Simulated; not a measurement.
# 1T-PdTe2 monolayer in a perpendicular field

Wanted: the out-of-plane response of the 1T-PdTe2 monolayer. A positive field points along +c.

Main program and level: unnamed code; plane-wave DFT, PBE-D3(BJ), built-in PAW (set soft_1); PAW set soft_1.

## Step 1: The starting structure

The cell holds 3 atoms: 2 Te and 1 Pd. Cell: a = 4.030 Å, b = 4.030 Å, c = 36.041 Å, α = 90.0°, β = 90.0°, γ = 120.0°. Vacuum lies along c.

## Step 2: Relaxation

The starting cell is a guess, so the in-plane lattice and the atoms are relaxed first, with the slab cut off from its images along the normal.

input.yaml reads:

```yaml
crystal:
  lattice:
    - [4.03, 0.0, 0.0]
    - [-2.015, 3.4900823773, 0.0]
    - [0.0, 0.0, 36.0409979678]
  atoms:
    - { symbol: Te, position: [0.6666666667, 0.3333333333, 0.4647485071] }
    - { symbol: Pd, position: [0.0, 0.0, 0.5] }
    - { symbol: Te, position: [0.3333333333, 0.6666666667, 0.5352514929] }
  periodic: [true, true, false]
kpoints:
  mp_grid: { grid: [12, 12, 1] }
hamiltonian:
  xc: pbe
  dispersion: d3bj
  pseudopotentials: { kind: paw, paw: { folder: soft_1 } }
scf:
  occupations: { method: fermi_dirac, width: 0.05 }
  convergence: { dr2_threshold: 1.0e-09 }
relax:
  f_tol: 0.004
  max_steps: 90
  cell: {}
output:
  write_potential: true
  write_density: true
  volumetric_format: npy
```

Command:

```
$ dft run input.yaml --threads 2 --pin off --max-ram 3072MiB --backend cpu --events-out ev --progress --plain --runs-dir out
```

Numbers of over 12 decimals in the logs are rounded to 6 here.

The program printed:

```text
Warning: relax.cell: scf.convergence.dr2_threshold = 1e-9 eV is looser than the 1.90746711664e-10 eV advised for a relaxation that steers and ends on the stress (1e-10 eV for each atom of the cell: 3, times the square of relax.cell.stress_2d_tol = 0.05 N/m over 12.5 Å (the atoms' height at the walk's start and 5 Å past either face), 3.987e-2 GPa, over a crystal's default 0.05). What an SCF threshold leaves in a stress goes as its square root, and in the free energy as the threshold itself, and one threshold admits the most on a small cell: [figures from the program's tests cut] Set scf.convergence.dr2_threshold to 1.90746711664e-10 eV or tighter. [rest of the remark cut]
Engine: dft, aarch64-unknown-linux-gnu
Pseudopotentials: kind: paw
Pseudopotential: Te, paw, valence charge 16, recommended cutoff 420 eV (normal), soft_1/Te.paw
Pseudopotential: Pd, paw, valence charge 18, recommended cutoff 420 eV (normal), soft_1/Pd.paw
Functional definition: PBE
  parameter kappa = 0.804
  parameter beta = 0.066725
  exchange = pbe_x(kappa = kappa, mu = beta*pi^2/3)
  correlation = pbe_c(beta = beta)
Crystal: 3 atoms, lattice volume = 506.918 Å³
Basis set: ecut = 420 eV, 9961 PW (Γ), exchange–correlation on 54×54×486 points (8 copies of the dense FFT grid, shifted against one another)
Bands: 30, of which v1, the nominal top of the filled ones, is band 25 counted from 1 (24 counted from 0)
Symmetry: 12 space group operations
Space group: P-3m1 (ITA 164), of the structure as read, at distance tolerance 8.0e-5 Å
k-points: 19 of 144
Non-local potential: Te, projectors of the file, l = 0: 2, l = 1: 2, l = 2: 2, l = 3: 1
Non-local potential: Pd, projectors of the file, l = 0: 2, l = 1: 2, l = 2: 2, l = 3: 1
PAW form: soft (Blöchl's): semilocal exchange-correlation on the pseudo side does not see the compensation charge
PAW one-centre angular grid: Te, 590 points (default); XC on 64 Gauss nodes
PAW one-centre angular grid: Pd, 590 points (default); XC on 64 Gauss nodes
Initial density: superposition of atomic densities (neutral atoms: chi_scale 0, normalization atom)
Initial wavefunctions: pseudopotential atomic-orbital guess
Functional: x = pbe(κ = 0.804, μ = 0.219515), c = pbe(β = 0.066725)
SCF iter   1: F=—  HF=-20937.884675 eV  |F-HF|=—  |Δ(HF+E_count)|=         —  Δρ=5.58e-2  dr2=2.38e1  ethr=3.10e-3  ⟨swp⟩=18.2  Hψ=4529  notcnv=0
preconditioner: auto → Resta (q_TF=auto, 1.855 Å⁻¹)  ε∞=2.0  [insulator: Δε(μ)=1.214 eV  Ē_g=7.899 eV  σ=0.050 eV  W_gap=1.00  n_scr=50 (ndim 8)  ℏωp=7.7 eV  f_vac=0.810  D(μ)=0.00/eV (n_scr^D=0)  ε∞_Penn≈2.0  vacuum switching on, ρ_ref=4.5e-3 e/Å³]
SCF iter   2: F=—  HF=-20940.593165 eV  |F-HF|=—  |Δ(HF+E_count)|=    2.71e0  Δρ=5.98e-2  dr2=2.69e1  ethr=3.10e-3  ⟨swp⟩=8.2  Hψ=2153  notcnv=0  defer=3
preconditioner: auto → LDOS  [metal: Δε(μ)=0.181 eV  Ē_g=10.147 eV  σ=0.050 eV  W_gap=0.49  n_scr=50 (ndim 8)  ℏωp=7.7 eV  f_vac=0.813  D(μ)=1.34/eV (n_scr^D=6)  β→1.0]
SCF iter   3: F=—  HF=-20934.820549 eV  |F-HF|=—  |Δ(HF+E_count)|=    5.77e0  Δρ=1.15e-2  dr2=1.24e0  ethr=3.10e-3  ⟨swp⟩=5.6  Hψ=1771  notcnv=0
SCF iter   4: F=—  HF=-20934.626947 eV  |F-HF|=—  |Δ(HF+E_count)|=   1.94e-1  Δρ=2.97e-3  dr2=5.58e-2  ethr=2.47e-3  ⟨swp⟩=3.6  Hψ=1189  notcnv=0
SCF iter   5: F=—  HF=-20934.616411 eV  |F-HF|=—  |Δ(HF+E_count)|=   1.05e-2  Δρ=4.86e-4  dr2=2.28e-3  ethr=1.12e-4  ⟨swp⟩=3.2  Hψ=1259  notcnv=0  defer=1
SCF iter   6: F=—  HF=-20934.616014 eV  |F-HF|=—  |Δ(HF+E_count)|=   3.98e-4  Δρ=3.43e-4  dr2=8.36e-4  ethr=4.56e-6  ⟨swp⟩=3.7  Hψ=1353  notcnv=0  defer=1
SCF iter   7: F=—  HF=-20934.615882 eV  |F-HF|=—  |Δ(HF+E_count)|=   1.31e-4  Δρ=1.27e-4  dr2=1.30e-4  ethr=1.67e-6  ⟨swp⟩=2.4  Hψ=750  notcnv=0  defer=1
SCF iter   8: F=—  HF=-20934.615871 eV  |F-HF|=—  |Δ(HF+E_count)|=   1.10e-5  Δρ=4.29e-5  dr2=1.62e-5  ethr=2.61e-7  ⟨swp⟩=3.5  Hψ=1147  notcnv=0  defer=1
SCF iter   9: F=—  HF=-20934.615865 eV  |F-HF|=—  |Δ(HF+E_count)|=   6.54e-6  Δρ=2.24e-5  dr2=3.83e-6  ethr=3.25e-8  ⟨swp⟩=2.2  Hψ=816  notcnv=0  defer=1
SCF iter  10: F=—  HF=-20934.615983 eV  |F-HF|=—  |Δ(HF+E_count)|=   1.19e-4  Δρ=3.83e-6  dr2=1.04e-7  ethr=7.66e-9  ⟨swp⟩=2.3  Hψ=792  notcnv=0  defer=1
SCF iter  11: F=—  HF=-20934.615983 eV  |F-HF|=—  |Δ(HF+E_count)|=   1.85e-8  Δρ=9.13e-7  dr2=4.19e-9  ethr=2.07e-10  ⟨swp⟩=3.7  Hψ=1241  notcnv=0  defer=1
SCF iter  12: F=-20934.615983 eV  HF=-20934.615983 eV  |F-HF|=8.73e-11  |Δ(HF+E_count)|=  1.96e-10  Δρ=1.93e-7  dr2=1.44e-10  ethr=2.00e-12  ⟨swp⟩=13.2  Hψ=4614  notcnv=0
SCF 1 converged in 12 iterations: F = -20934.615983 eV  dr2 = 1.44e-10
  greatest PAW one-centre occupation: 0.999 electrons in one spin orbital (limit 2), on the Pd atom at site 1 (counted from 0), in its partial waves of l = 0
relax step   1: F+E_penalty+E_count = -20934.61598341 eV  Δ(F+E_penalty+E_count) = +0.000e0 eV  max|allowed force component| = 9.407e-1 eV/Å  Δτ_max = 0.0000 Å  P = +1.466 N/m  Ω = 506.918 Å³  fix = [c, alpha, beta]  reactions: c +0.000 N/m  (12 SCF iters, accepted)
Crystal: 3 atoms, lattice volume = 506.180 Å³
Basis set: ecut = 420 eV, 9925 PW (Γ), exchange–correlation on 54×54×486 points (8 copies of the dense FFT grid, shifted against one another)
Initial density: handed on by an earlier stage of this run
Initial wavefunctions: those handed on with the density
iter 1 solved again at ethr=5.73e-5 eV; its pass at ethr=3.10e-3 eV (dr2=2.86e-2 eV) is discarded
SCF iter   1: F=—  HF=-20934.638505 eV  |F-HF|=—  |Δ(HF+E_count)|=         —  Δρ=3.41e-3  dr2=3.08e-2  ethr=5.73e-5  ⟨swp⟩=3.6  Hψ=4357  notcnv=0
preconditioner: auto → LDOS  [metal: Δε(μ)=0.103 eV  Ē_g=7.881 eV  σ=0.050 eV  W_gap=0.43  n_scr=50 (ndim 8)  ℏωp=7.7 eV  f_vac=0.801  D(μ)=0.65/eV (n_scr^D=4)  β→1.0]
SCF iter   2: F=—  HF=-20934.642963 eV  |F-HF|=—  |Δ(HF+E_count)|=   4.46e-3  Δρ=1.33e-3  dr2=2.67e-2  ethr=5.73e-5  ⟨swp⟩=4.1  Hψ=1357  notcnv=0  defer=1
SCF iter   3: F=—  HF=-20934.638966 eV  |F-HF|=—  |Δ(HF+E_count)|=   4.00e-3  Δρ=8.87e-4  dr2=1.06e-2  ethr=5.35e-5  ⟨swp⟩=4.1  Hψ=1335  notcnv=0
SCF iter   4: F=—  HF=-20934.637665 eV  |F-HF|=—  |Δ(HF+E_count)|=   1.30e-3  Δρ=2.89e-4  dr2=1.47e-3  ethr=2.12e-5  ⟨swp⟩=2.2  Hψ=728  notcnv=0  defer=1
SCF iter   5: F=—  HF=-20934.637490 eV  |F-HF|=—  |Δ(HF+E_count)|=   1.75e-4  Δρ=5.37e-5  dr2=1.68e-5  ethr=2.94e-6  ⟨swp⟩=3.2  Hψ=1062  notcnv=0  defer=1
SCF iter   6: F=—  HF=-20934.637496 eV  |F-HF|=—  |Δ(HF+E_count)|=   5.40e-6  Δρ=1.42e-5  dr2=6.25e-7  ethr=3.36e-8  ⟨swp⟩=4.1  Hψ=1351  notcnv=0  defer=1
[...]
preconditioner: auto → LDOS  [insulator: Δε(μ)=0.223 eV  Ē_g=8.083 eV  σ=0.050 eV  W_gap=0.77  n_scr=50 (ndim 8)  ℏωp=7.8 eV  f_vac=0.806  D(μ)=0.27/eV (n_scr^D=2)  ε∞_Penn≈1.9  β→1.0]
SCF iter   2: F=—  HF=-20934.733372 eV  |F-HF|=—  |Δ(HF+E_count)|=   1.47e-2  Δρ=3.50e-3  dr2=1.11e-1  ethr=2.86e-5  ⟨swp⟩=3.5  Hψ=1427  notcnv=0  recentre
SCF iter   3: F=—  HF=-20934.717307 eV  |F-HF|=—  |Δ(HF+E_count)|=   1.61e-2  Δρ=8.05e-4  dr2=3.63e-3  ethr=2.86e-5  ⟨swp⟩=3.3  Hψ=1506  notcnv=0  defer=1
SCF iter   4: F=—  HF=-20934.716981 eV  |F-HF|=—  |Δ(HF+E_count)|=   3.26e-4  Δρ=1.12e-4  dr2=5.65e-5  ethr=7.27e-6  ⟨swp⟩=2.5  Hψ=831  notcnv=0  defer=1
SCF iter   5: F=—  HF=-20934.716954 eV  |F-HF|=—  |Δ(HF+E_count)|=   2.73e-5  Δρ=3.08e-5  dr2=5.66e-6  ethr=1.13e-7  ⟨swp⟩=4.9  Hψ=1565  notcnv=0  defer=1
SCF iter   6: F=—  HF=-20934.716952 eV  |F-HF|=—  |Δ(HF+E_count)|=   2.13e-6  Δρ=1.10e-5  dr2=6.07e-7  ethr=1.13e-8  ⟨swp⟩=3.3  Hψ=1072  notcnv=0  defer=1
SCF iter   7: F=—  HF=-20934.717067 eV  |F-HF|=—  |Δ(HF+E_count)|=   1.16e-4  Δρ=1.40e-6  dr2=5.16e-9  ethr=1.21e-9  ⟨swp⟩=2.5  Hψ=1139  notcnv=0  defer=1
SCF iter   8: F=-20934.717067 eV  HF=-20934.717067 eV  |F-HF|=2.11e-9  |Δ(HF+E_count)|=   3.47e-8  Δρ=3.46e-7  dr2=4.42e-10  ethr=2.00e-12  ⟨swp⟩=13.4  Hψ=4663  notcnv=0
SCF 3 converged in 8 iterations: F = -20934.717067 eV  dr2 = 4.42e-10
relax step   3: F+E_penalty+E_count = -20934.71706716 eV  Δ(F+E_penalty+E_count) = -7.945e-2 eV  max|allowed force component| = 9.468e-2 eV/Å  Δτ_max = 0.0648 Å  P = -0.738 N/m  Ω = 498.153 Å³  energy of the carried Pulay correction = +3.220e-4 eV  fix = [c, alpha, beta]  reactions: c -0.000 N/m  (8 SCF iters, accepted)
[...]
relax step   4: F+E_penalty+E_count = -20934.72111963 eV  Δ(F+E_penalty+E_count) = -4.052e-3 eV  max|allowed force component| = 3.488e-2 eV/Å  Δτ_max = 0.0032 Å  P = -0.088 N/m  Ω = 493.071 Å³  energy of the carried Pulay correction = +5.113e-4 eV  fix = [c, alpha, beta]  reactions: c -0.000 N/m  (7 SCF iters, accepted)
[...]
relax step   5: F+E_penalty+E_count = -20934.72177981 eV  Δ(F+E_penalty+E_count) = -6.602e-4 eV  max|allowed force component| = 1.700e-2 eV/Å  Δτ_max = 0.0075 Å  P = -0.013 N/m  Ω = 490.876 Å³  energy of the carried Pulay correction = +5.936e-4 eV  fix = [c, alpha, beta]  reactions: c -0.000 N/m  (7 SCF iters, accepted)
[...]
relax step   6: F+E_penalty+E_count = -20934.72190842 eV  Δ(F+E_penalty+E_count) = -1.286e-4 eV  max|allowed force component| = 6.681e-4 eV/Å  Δτ_max = 0.0043 Å  P = -0.008 N/m  Ω = 489.934 Å³  energy of the carried Pulay correction = +6.291e-4 eV  fix = [c, alpha, beta]  reactions: c -0.000 N/m  (6 SCF iters, accepted)
Initial wavefunctions: pseudopotential atomic-orbital guess (no wavefunctions were taken with the density)
iter 1 solved again at ethr=4.58e-7 eV; its pass at ethr=3.10e-3 eV (dr2=2.29e-4 eV) is discarded
SCF iter   1: F=—  HF=-20934.721155 eV  |F-HF|=—  |Δ(HF+E_count)|=         —  Δρ=2.34e-5  dr2=6.80e-7  ethr=4.58e-7  ⟨swp⟩=6.2  Hψ=6862  notcnv=0
preconditioner: auto → LDOS  [insulator: Δε(μ)=0.128 eV  Ē_g=8.165 eV  σ=0.050 eV  W_gap=0.53  n_scr=50 (ndim 8)  ℏωp=7.9 eV  f_vac=0.805  D(μ)=0.51/eV (n_scr^D=4)  ε∞_Penn≈1.9  β→1.0]
SCF iter   2: F=—  HF=-20934.721269 eV  |F-HF|=—  |Δ(HF+E_count)|=   1.14e-4  Δρ=1.09e-5  dr2=6.88e-7  ethr=1.36e-9  ⟨swp⟩=4.4  Hψ=1697  notcnv=0
SCF iter   3: F=—  HF=-20934.721269 eV  |F-HF|=—  |Δ(HF+E_count)|=   2.18e-7  Δρ=3.66e-6  dr2=9.37e-8  ethr=1.36e-9  ⟨swp⟩=2.5  Hψ=1070  notcnv=0
SCF iter   4: F=—  HF=-20934.721269 eV  |F-HF|=—  |Δ(HF+E_count)|=   1.32e-8  Δρ=8.50e-7  dr2=3.47e-9  ethr=1.87e-10  ⟨swp⟩=3.7  Hψ=1336  notcnv=0
SCF iter   5: F=—  HF=-20934.721269 eV  |F-HF|=—  |Δ(HF+E_count)|=  1.16e-10  Δρ=5.13e-7  dr2=1.93e-9  ethr=2.00e-12  ⟨swp⟩=20.5  Hψ=5299  notcnv=0
iter 6 met the thresholds in force, and the SCF goes on: an eigenvalue changes by 1.51 meV, over its tolerance of 1.10 meV (output.eigenvalues, Limitations)
SCF iter   6: F=-20934.721269 eV  HF=-20934.721269 eV  |F-HF|=6.44e-10  |Δ(HF+E_count)|=   1.73e-9  Δρ=1.94e-7  dr2=2.17e-10  ethr=2.00e-12  ⟨swp⟩=9.4  Hψ=3785  notcnv=0
SCF iter   7: F=-20934.721269 eV  HF=-20934.721269 eV  |F-HF|=7.28e-12  |Δ(HF+E_count)|=  6.69e-10  Δρ=4.68e-8  dr2=1.14e-11  ethr=1.00e-12  ⟨swp⟩=8.8  Hψ=3509  notcnv=0
SCF 7 converged in 7 iterations: F = -20934.721269 eV  dr2 = 1.14e-11
relax step   7: F+E_penalty+E_count = -20934.72126911 eV  Δ(F+E_penalty+E_count) = +6.393e-4 eV  max|allowed force component| = 8.010e-4 eV/Å  Δτ_max = 0.0000 Å  P = -0.007 N/m  Ω = 489.934 Å³  fix = [c, alpha, beta]  reactions: c -0.000 N/m  stress off target by 6.80e-3 N/m on what of the cell is left free  SCF on the basis re-selected at this cell (its energy is not comparable with the rows above)  (7 SCF iters)
basis re-selected at this cell: Δ(F+E_penalty+E_count) = +6.393e-4 eV, ΔP = +0.002 N/m vs the last step (what re-selecting the basis moved, of the pressure what is left beyond the Pulay correction that the steps carried, after the strain that the cell walked since its last selection, with what the two solves' SCF thresholds leave and, on support functions, any second-order correction that the steps lacked; it is no m [...]
SCF converged after 7 iterations
an eigenvalue changed by more than its tolerance at an iteration that met the thresholds in force, so the SCF went on 1 time: the last check found none over its tolerance
Free energy (F): -20934.721269 eV
Harris-Foulkes:  -20934.721269 eV  (|F-HF|=7.28e-12)
Internal energy: -20934.716437 eV  (E = F + TS)
E sigma→0 (E₀):  -20934.718853 eV
Entropy (-TS):   -0.004832 eV (-1.611 meV/atom)
Fermi energy:    -4.451775 eV
--- Per-component energies (eV) ---
  E_band       = -1550.971804
  E_kinetic    = 791.663336
  E_local      = -131986.131970  (includes V_loc(G=0)·N_el)
  E_nonlocal   = 500.426872
  E_hartree    = 65368.840575
  E_xc         = -383.251122
  E_vxc        = -378.719580  (∫ρ·V_xc dr)
  E_paw        = -13151.791981  (= ΣΔE_a)
  E_vpaw       = -1215.891628  (= ΣTr[D̂ρ^β])
  E_aug_tail   = 0.000401  (compensation charges beyond the density's cutoff)
  E_ewald      = 57926.521806
  E_disp       = -0.994354  (pairwise vdW)
  E_smearing   = -0.004832  (= −TS)
  E_closure    = 0.000000  (closes the sum)
  Σ components = -20934.721269   (vs F -20934.721269, Δ=0.00e0)
--- Forces (eV/Å), atoms counted from 1 ---
  atom   1  Te     0.00000000     0.00000000    -0.00080098
  atom   2  Pd     0.00000000     0.00000000     0.00000000
  atom   3  Te    -0.00000000    -0.00000000     0.00080098
  max |Σ_I F_I| component: 2.17e-19 eV/Å
--- 2D stress c σ (N/m, compression-positive) ---
       -0.006798      -0.000000      -0.000000
       -0.000000      -0.006798      -0.000000
       -0.000000      -0.000000      -0.000000
  P = ½ c Tr σ = -0.0068 N/m
--- Band table (eV; the first three rows and the last of 19) ---
  k-point 0: bands = [... 21 lower, -6.6749, -5.3866, -4.4835, -4.4835, -2.8068, -2.8068, -0.7429, -0.5175, ... 1 higher]
  k-point 1: bands = [... 21 lower, -6.7396, -5.2817, -4.8339, -4.5836, -3.2661, -2.8826, -0.5985, -0.3777, ... 1 higher]
  k-point 2: bands = [... 21 lower, -6.9542, -5.5627, -5.0043, -4.8918, -4.0827, -3.0080, -0.2929, -0.1332, ... 1 higher]
  k-point 18: bands = [... 21 lower, -7.8793, -7.1553, -6.6098, -6.6098, -4.0419, -4.0419, 0.3375, 1.8197, ... 1 higher]
  the weakly bound empty levels are not read free of the cell's end (no_gap_told)
--- Relaxed structure (6 steps of the walk, 6 accepted, 1 SCFs on fresh bases) ---
  F+E_penalty+E_count = -20934.72126911 eV   max|allowed force component| = 8.010e-4 eV/Å   (the final SCF, on the basis selected at the relaxed cell)
  cell:  # Å, volume = 489.9341 Å³
    - [3.961915, 0.0, 0]
    - [-1.980957, 3.431119, 0]
    - [0, 0, 36.0409979678]
  atoms:
    - { symbol: Te, position: [0.666667, 0.333333, 0.460901] }
    - { symbol: Pd, position: [0, 0, 0.5] }
    - { symbol: Te, position: [0.333333, 0.666667, 0.539099] }
```

The job ended after 65 s (2 threads of Arm Neoverse V1, shared host; peak memory 0.77 GiB).

The steps of the relaxation:

```tsv
step	energy less that of the first step (eV)	largest force component (eV/Å)	volume (Å³)
1	0.0000	0.9407	506.92
2	-0.0216	0.7120	506.18
3	-0.1011	0.0947	498.15
4	-0.1051	0.0349	493.07
5	-0.1058	0.0170	490.88
6	-0.1059	0.0007	489.93
7*	-0.1053	0.0008	489.93
```

Relaxation steps marked * repeat the geometry before them on a plane-wave basis chosen anew for their cell, so energy and pressure can jump there.

The run keeps the 12 symmetry operations that it works with, so distortions that break them were not tested.

```tsv
cell as run	before	after	change
a (Å)	4.030	3.962	-1.7 %
b (Å)	4.030	3.962	-1.7 %
```

The atoms that moved most (Å, along periodic axes as changes of fractional coordinates times the final cell, across vacuum about the mean position):

```tsv
atom	dx	dy	dz	length
Te1	0.000	0.000	-0.139	0.139
Te3	0.000	0.000	0.139	0.139
```

Final coordinates:

```xyz
3
Lattice="3.9619 0.0000 0.0000 -1.9810 3.4311 0.0000 0.0000 0.0000 36.0410" Properties=species:S:1:pos:R:3
Te    1.9810    1.1437   16.6113
Pd    0.0000    0.0000   18.0205
Te    0.0000    2.2874   19.4297
```

This step gave:

```
energy at zero smearing : -20934.7189 eV
```

The lattice constant a goes from 4.030 to 3.962 Å.

(Continued in part 2 of 2.)

[Logs are printed without paths, hosts, clocks, repeated set-up lines and the standing remarks that a program may print on its own settings, such as how far it seeks lower states.]

[Hosts, paths, dates, database ids (printed as entryN), source tags and the programs' standing remarks are cut or masked in the printed files.]

[Maps of the electrostatic potential energy from the program leave out the sawtooth potential of an applied field or a dipole correction, so their vacuum need not be flat; planar profiles and work functions include it.]
